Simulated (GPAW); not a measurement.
# N K-edge XANES of wurtzite (GaN)₁₋ₓ(AlN)ₓ at x = 1, part 2 of 2

What does the N K edge look like in wurtzite (GaN)₁₋ₓ(AlN)ₓ at x = 1?

GPAW 26.7.0; X-ray absorption from dipole matrix elements to empty bands, plane-wave PAW LDA.

So far. Step 3 (The field without a hole): The mesh shows a gap of 4.16 eV. The excited electron is kept all the same, so that all members of the series, with or without a gap, are treated alike.

## Step 5: Spectrum with XCH, N atom 2

The holes are 5.0 Å apart. In GPAW the data set carries the hole's charge, so charge=0 means a charged cell and charge=-1 a neutral one. The excited electron is kept in the cell, where it fills the lowest empty states and screens the hole. After the field has converged, empty bands are computed with the density fixed and the dipole matrix elements are summed.

The absorber has 3 Al at 1.89 Å and 1 Al at 1.90 Å (tetrahedral).

File xas.py:

```python
import numpy as np
from ase import Atoms
from ase.parallel import parprint, paropen
from gpaw import GPAW, PW, FermiDirac, Mixer, MixerDif, setup_paths
from gpaw.test import gen
setup_paths.insert(0, '.')
gen('N', name='fch1s', xcname='LDA', corehole=(1, 0, 1), write_xml=True)
from gpaw.mpi import world
world.barrier()

atoms = Atoms('AlNAlNAlNAlNAlNAlNAlNAlN',
    cell=[[6.224, 0, 0],
     [0, 5.390142, 0],
     [0, 0, 4.982]],
    scaled_positions=[[0, 0.9999632, 0.0009048],
     [0, 0.3331413, 0.118979],
     [0, 0.3333323, 0.5008833],
     [0, 0.9999946, 0.6190664],
     [0.249999, 0.4999673, 0.0009026],
     [0.250012, 0.8331349, 0.1189792],
     [0.2499991, 0.8333282, 0.5008819],
     [0.2500119, 0.4999973, 0.6190686],
     [0.5, 0.9999691, 0.0009008],
     [0.5, 0.333138, 0.1189803],
     [0.5, 0.3333264, 0.5008793],
     [0.5, 0.9999981, 0.6190675],
     [0.750001, 0.4999673, 0.0009026],
     [0.749988, 0.8331349, 0.1189792],
     [0.7500009, 0.8333282, 0.5008819],
     [0.7499881, 0.4999973, 0.6190686]],
    pbc=True)
atoms.calc = calc = GPAW(legacy_gpaw=True, mode=PW(500, force_complex_dtype=True), xc='LDA', setups={1: 'fch1s'},
    kpts={'size': (3, 3, 3), 'gamma': True}, occupations=FermiDirac(0.04),
    charge=-1, mixer=Mixer(0.1, 5, 50), maxiter=150,
    convergence={'density': 0.0001, 'eigenstates': 1e-6}, txt='scf.txt')
energy = atoms.get_potential_energy() + calc.get_reference_energy()
ef = calc.get_fermi_level()
out = dict(energy=energy, fermi=ef, forces=atoms.get_forces().tolist())
parprint(f'all-electron energy {energy:.4f} eV, Fermi level {ef:.4f} eV')
ev = np.array([[calc.get_eigenvalues(k, s) for k in range(len(calc.get_ibz_k_points()))] for s in range(calc.get_number_of_spins())])
out['homo'], out['lumo'], out['counts'] = ev[ev < ef].max(), ev[ev > ef].min(), sorted(set((ev < ef).sum((0, 2)).tolist()))
out['filled'] = (ev[:, 0] < ef).sum(1).tolist()

from ase.units import Ha
from gpaw.xas import dipole_matrix_elements
nb = int(calc.get_number_of_electrons() / 2) + 87
top, nb = nb, nb + 8 + nb // 12
nscf = calc.fixed_density(kpts={'size': (4, 4, 5), 'gamma': True}, nbands=nb,
    convergence={'bands': top, 'eigenstates': 5e-3}, maxiter=60, txt='nscf.txt')
cell = atoms.cell.array
ops = [cell.T @ U.T @ np.linalg.inv(cell.T) for U in nscf.wfs.kd.symmetry.op_scc]
filled = [32]  # bands filled in the ground state, by spin
E = np.arange(-6, 30, 0.1)
fwhm = np.interp(E, [4, 25], [0.9, 3.5])
Y, X, zero, highest = 0, 0, 1e9, 1e9
for spin in range(nscf.get_number_of_spins()):
    wfs = nscf.wfs
    mine = wfs.bd.get_slice()  # this rank's bands
    A = dipole_matrix_elements(wfs.setups[1])
    eps = np.zeros((wfs.kd.nibzkpts, nb))
    d = np.zeros((3, A.shape[1], wfs.kd.nibzkpts, nb), complex)
    for kpt in wfs.kpt_u:
        if kpt.s == spin and 1 in kpt.P_ani:
            eps[kpt.k, mine] = kpt.eps_n * Ha
            d[:, :, kpt.k, mine] = (kpt.weight * wfs.nspins / 2) ** 0.5 * np.inner(A, kpt.P_ani[1])
    world.sum(eps)
    world.sum(d)
    T = np.einsum('amkn,bmkn->abkn', d, d.conj()).real
    T = sum(np.einsum('ai,ijkn,bj->abkn', R, T, R) for R in ops) / len(ops)
    empty = np.ones_like(eps, bool) & (np.arange(nb) >= filled[spin])
    zero, highest = min(zero, eps[empty].min()), min(highest, eps[:, top - 1].min())
    lines = [(eps, T, empty)] if spin == 0 else lines + [(eps, T, empty)]
for eps, T, empty in lines:
    f = np.einsum('aakn->akn', T).reshape(3, -1)
    x = eps.ravel() - zero
    w = np.interp(x, E, fwhm) / 2.35482
    g = np.exp(-0.5 * ((E[:, None] - x) / w) ** 2) / (w * (2 * np.pi) ** 0.5)
    Y = Y + (f * empty.ravel()) @ g.T
    X = X + (f * ~empty.ravel()) @ g.T
out.update(E=E.round(2).tolist(), xas=Y.tolist(), xes=X.tolist(), zero=zero, valid=highest - zero, nk=len(eps), nb=nb)
for i in range(0, len(E), 10):
    parprint(f'{E[i]:7.2f}', *(f'{v:10.3e}' for v in Y[:, i]))
import json
with paropen('out.json', 'w') as f:
    json.dump(out, f)
```

Run with:

```bash
> OMP_NUM_THREADS=1 mpirun -n 4 gpaw python xas.py
```

Numbers of over 12 decimals in the logs are rounded to 6 here.

The program printed:

```text
Input parameters:
  charge: -1
  convergence: {density: 0.0001,
                eigenstates: 1e-06}
  kpts: {gamma: True,
         size: (3, 3, 3)}
  maxiter: 150
  mixer: {backend: pulay,
          beta: 0.1,
          method: separate,
          nmaxold: 5,
          weight: 50}
  mode: {ecut: 500.0,
         force_complex_dtype: True,
         name: pw}
  occupations: {fixmagmom: False,
                name: fermi-dirac,
                width: 0.04}
  setups: {1: fch1s}

Initialize ...

[... PAW data sets ...]

Reference energy: -63977.625760  # eV

Spin-paired calculation

[... convergence settings ...]
Symmetries present (total): 2
  [... symmetry matrices ...]

27 k-points: 3 x 3 x 3 Monkhorst-Pack grid
10 k-points in the irreducible part of the Brillouin zone
       k-points in crystal coordinates                weights
   0:     0.00000000    0.00000000    0.00000000          1/27
   1:     0.00000000    0.00000000    0.33333333          2/27
   2:     0.00000000    0.33333333   -0.33333333          2/27
   3:     0.00000000    0.33333333    0.00000000          2/27
   4:     0.00000000    0.33333333    0.33333333          2/27
   5:     0.33333333    0.00000000    0.00000000          2/27
   6:     0.33333333    0.00000000    0.33333333          4/27
   7:     0.33333333    0.33333333   -0.33333333          4/27
   8:     0.33333333    0.33333333    0.00000000          4/27
   9:     0.33333333    0.33333333    0.33333333          4/27

Wave functions: Plane wave expansion
  Cutoff energy: 500.000 eV
  Number of coefficients (min, max): 4214, 4279
  Pulay-stress correction: 0.000000 eV/Ang^3 (de/decut=0.000000)
  Using FFTW library
  Wavefunction extrapolation:
    Improved wavefunction reuse through dual PAW basis

Occupation numbers: Fermi-Dirac:
  width: 0.0400  # eV

Eigensolver
   Davidson(niter=2)

Densities:
  Coarse grid: 35*28*27 grid
  Fine grid: 70*56*54 grid
  Total Charge: 0.000000

Density mixing:
  Method: separate
  Backend: pulay
  Linear mixing parameter: 0.1
  old densities: 5
  Width of damping distribution: 1.1
  Damping of long wavelength oscillations: 50

[... Hamiltonian set-up ...]
Number of atoms: 16
Number of atomic orbitals: 64
Number of bands in calculation: 43
Number of valence electrons: 65
Bands to converge: occupied

... initialized

Initializing position-dependent things.

Density initialized from atomic densities
Creating initial wave functions:
  43 bands from LCAO basis set

Positions:
   0 Al     0.000000    5.389944    0.004508    ( 0.0000,  0.0000,  0.0000)
   1 N      0.000000    1.795679    0.592753    ( 0.0000,  0.0000,  0.0000)
   2 Al     0.000000    1.796708    2.495401    ( 0.0000,  0.0000,  0.0000)
   3 N      0.000000    5.390113    3.084189    ( 0.0000,  0.0000,  0.0000)
   4 Al     1.555994    2.694895    0.004497    ( 0.0000,  0.0000,  0.0000)
   5 N      1.556075    4.490715    0.592754    ( 0.0000,  0.0000,  0.0000)
   6 Al     1.555994    4.491757    2.495394    ( 0.0000,  0.0000,  0.0000)
[...]
13 N      4.667925    4.490715    0.592754    ( 0.0000,  0.0000,  0.0000)
  14 Al     4.668006    4.491757    2.495394    ( 0.0000,  0.0000,  0.0000)
  15 N      4.667926    2.695056    3.084200    ( 0.0000,  0.0000,  0.0000)

Unit cell:
           periodic     x           y           z      points  spacing
  1. axis:    yes    6.224000    0.000000    0.000000    35     0.1778
  2. axis:    yes    0.000000    5.390142    0.000000    28     0.1925
  3. axis:    yes    0.000000    0.000000    4.982000    27     0.1845

  Lengths:   6.224000   5.390142   4.982000
  Angles:   90.000000  90.000000  90.000000

Effective grid spacing dv^(1/3) = 0.1849

iter:   1  -156.830046
iter:   2  -149.082410   -1.10  -0.61
iter:   3  -139.870300   -0.47  -0.70
iter:   4  -139.731664   -2.09  -1.08
iter:   5  -139.599760   -2.26  -1.19
iter:   6  -139.592185   -1.89  -1.81
iter:   7  -139.500712   -2.49  -1.80
iter:   8  -139.501827   -3.29  -2.35
iter:   9  -139.500414c  -3.32  -2.52
iter:  10  -139.497976c  -4.08  -2.49
iter:  11  -139.498344c  -4.23  -3.04
iter:  12  -139.497855c  -4.77  -3.01
iter:  13  -139.497848c  -5.99  -3.66
iter:  14  -139.497853c  -6.02c -3.75
iter:  15  -139.497842c  -6.75c -3.89
iter:  16  -139.497841c  -6.32c -4.19c

Converged after 16 iterations.

Dipole moment: (-0.000000, 4.320484, -7.201379) |e|*Ang

Energy contributions relative to reference atoms: (reference = -63977.625760)

Kinetic:       +125.058882
Potential:     -106.180910
External:        +0.000000
XC:            -157.724431
Entropy (-ST):   -0.013283
Local:           -0.644740
SIC:             +0.000000
--------------------------
Free energy:   -139.504483
Extrapolated:  -139.497841

Showing only first 2 kpts
 Kpt  Band  Eigenvalues  Occupancy
  0    30      5.68925    2.00000
  0    31      5.78034    2.00000
  0    32      9.62231    2.00000
  0    33     11.37917    0.00001

  1    30      5.54154    2.00000
  1    31      5.56822    2.00000
  1    32     10.48674    1.99987
[...]
Fermi level: 10.87329

No gap
No difference between direct/indirect transitions

Forces in eV/Ang:
  0 Al    0.00000   -1.19415   -0.51531
  1 N     0.00000   -0.08729    0.37867
  2 Al    0.00000    0.07537    1.10691
  3 N     0.00000    0.39714   -0.08344
  4 Al    1.05611    0.59800   -0.51499
  5 N    -0.38608    0.05667    0.09075
  6 Al    0.23674    0.04112    0.01193
[...]
13 N     0.38608    0.05667    0.09075
 14 Al   -0.23674    0.04112    0.01193
 15 N     0.37120   -0.19104   -0.00403
Scalar-relativistic atomic LDA calculation for N (Nitrogen, Z=7)
Core hole in 1s state (1s occupation: 1.0)
300 radial gridpoints.
|------------------------------------------------|
|------------------------------------------------|
[... the atom generator's iteration count ...]

Energy contributions:
-------------------------
Kinetic:      +38.530757
XC:            -4.452581
Potential:    -72.816894
-------------------------
Total:        -38.738717

state      eigenvalue         ekin         rmax
-----------------------------------------------
1s^1.0 :   -16.643762    23.347388        0.145
2s^2.0 :    -1.332146     3.154276        0.915
2p^3.0 :    -0.925852     2.958273        0.782
-----------------------------------------------
(units: Bohr and Hartree)

Generating PAW setup
Kinetic energy of the core from tauc = 23.362075
Cutoffs:
rc(s)=1.140
rc(p)=1.000
rc(d)=1.090
rc(vbar)=1.120
rc(comp)=1.090
rc(nct)=1.140

Kinetic energy of the core states: 23.347388
Charge: 1.0
Core electrons: 1.0
Valence electrons: 5.0
Pseudo-core charge: 0.003881
Shape function alpha=8.417
Pseudo-electron charge 4.904142
state    eigenvalue         norm
--------------------------------
2s(2) :    -1.332146     1.098259
*s    :    -0.332146
2p(3) :    -0.925852     0.901248
*p    :     0.074148
*d    :     0.000000
--------------------------------

Diagonalizing with gridspacing h=0.050

state   all-electron     PAW
-------------------------------
2s:      -1.332146    -1.333594
2p:      -0.925852    -0.929974
*d:                   -0.063788
*f:                   -0.013854
-------------------------------
all-electron energy -64117.1236 eV, Fermi level 10.8733 eV
[...]
27.00  9.635e-05  9.642e-05  9.728e-05
  28.00  1.016e-04  9.803e-05  9.297e-05
  29.00  9.109e-05  8.695e-05  7.732e-05
```

The job ended after 1.8 min (4 MPI ranks of Arm Neoverse V1, shared host; peak memory 0.39 GiB; 7.3 min of CPU time).

The N K spectrum, N atom 2, excited-electron core hole (neutral cell) (energy from the bottom of the conduction band, which holds the excited electron; intensity scaled to a mean of 1 over the first 20 eV; polarised curves are means over the symmetry-equivalent atoms):

| E (eV) | isotropic | ε ⊥ c | ε ∥ c |
| --- | --- | --- | --- |
| -2.0 | 0.00 | 0.00 | 0.00 |
| -1.0 | 0.00 | 0.00 | 0.00 |
| 0.0 | 0.01 | 0.01 | 0.00 |
| 1.0 | 0.30 | 0.28 | 0.33 |
| 2.0 | 1.77 | 1.73 | 1.85 |
| 3.0 | 1.50 | 1.44 | 1.63 |
| 4.0 | 1.56 | 1.78 | 1.13 |
| 5.0 | 2.25 | 2.37 | 2.00 |
| 6.0 | 1.60 | 1.54 | 1.72 |
| 7.0 | 2.05 | 1.80 | 2.56 |
| 8.0 | 1.35 | 1.28 | 1.47 |
| 9.0 | 0.67 | 0.80 | 0.42 |
| 10.0 | 0.61 | 0.73 | 0.35 |
| 11.0 | 0.68 | 0.71 | 0.61 |
| 12.0 | 0.53 | 0.48 | 0.65 |
| 13.0 | 0.38 | 0.33 | 0.47 |
| 14.0 | 0.43 | 0.42 | 0.44 |
| 15.0 | 0.49 | 0.48 | 0.49 |
| 16.0 | 0.52 | 0.49 | 0.59 |
| 17.0 | 0.70 | 0.66 | 0.78 |
| 18.0 | 0.93 | 0.93 | 0.93 |
| 19.0 | 1.06 | 1.11 | 0.97 |
| 20.0 | 1.12 | 1.19 | 0.98 |
| 21.0 | 1.14 | 1.20 | 1.01 |
| 22.0 | 1.07 | 1.09 | 1.02 |
| 23.0 | 0.90 | 0.86 | 0.96 |

Main maxima below 23 eV (height): 2.3 eV (1.95), 4.8 eV (2.31), 7.1 eV (2.05), 10.9 eV (0.68) and 20.8 eV (1.14). A K edge sees empty p states on the absorber.

The total-energy difference is 403.58 eV. One term is added: -7.76 eV, since the hole is spin-paired here and a spin-polarised one costs that much less in the free atom (computed apart). The photon energy is then 395.82 eV. The functional leaves an error in such absolute values: in the free atom LDA prices this hole 3.5 eV below PBE (computed apart), and PBE is itself good to a few eV.

## Step 6: Outcome

| Item | Value |
| --- | --- |
| absorber and edge | N K, atom 2 of the ground-state input (counted from 1) |
| surroundings | 3 Al at 1.89 Å and 1 Al at 1.90 Å (tetrahedral) |
| highest intensity below 16 eV | 4.8 eV above the zero, height 2.31 |
| photon energy of the zero, with the added terms | 395.8 eV (raw 403.6 eV; LDA puts this hole about 4 eV below PBE, itself good to a few eV) |

In words: The N K edge of atom 2, with 3 Al at 1.89 Å and 1 Al at 1.90 Å (tetrahedral), has its highest intensity of the first 16 eV at 4.8 eV above the zero, near 401 eV in photon energy (LDA puts this hole about 4 eV below PBE, itself good to a few eV), 2.3 times the mean level of the first 20 eV (Gaussian full width 0.9 eV up to 4 eV, rising linearly to 3.5 eV at 25 eV). At the N K edge of atom 2 polarisation matters most near 4.5 eV, where the curves differ by 1.0 on this scale. The holes are only 5.0 Å apart, so the shape is probably not converged with cell size; no larger cell was run here. The mesh is coarse (0.29 Å⁻¹ between points), so small maxima may be mesh ripples. Lifetime broadening is put in by hand, and intensities beyond about 20 eV depend on it and on the partial waves.

[Banner, clock and machine lines of the logs are left out without a mark of their own.]

[Logs are printed without paths, hosts, clocks, repeated set-up lines and the standing remarks that a program may print on its own settings, such as how far it seeks lower states.]

[Hosts, paths, dates, database ids (printed as entryN), source tags and the programs' standing remarks are cut or masked in the printed files.]

[Lists of maxima count a maximum above −3 eV only where it reaches 4 % of the highest in the window and stands out from its surroundings by 2 % of it (1.5 % where it reaches 55 %); shoulders and weaker maxima are passed over, and of the rest the first, up to two pre-edge ones and the few strongest are named.]
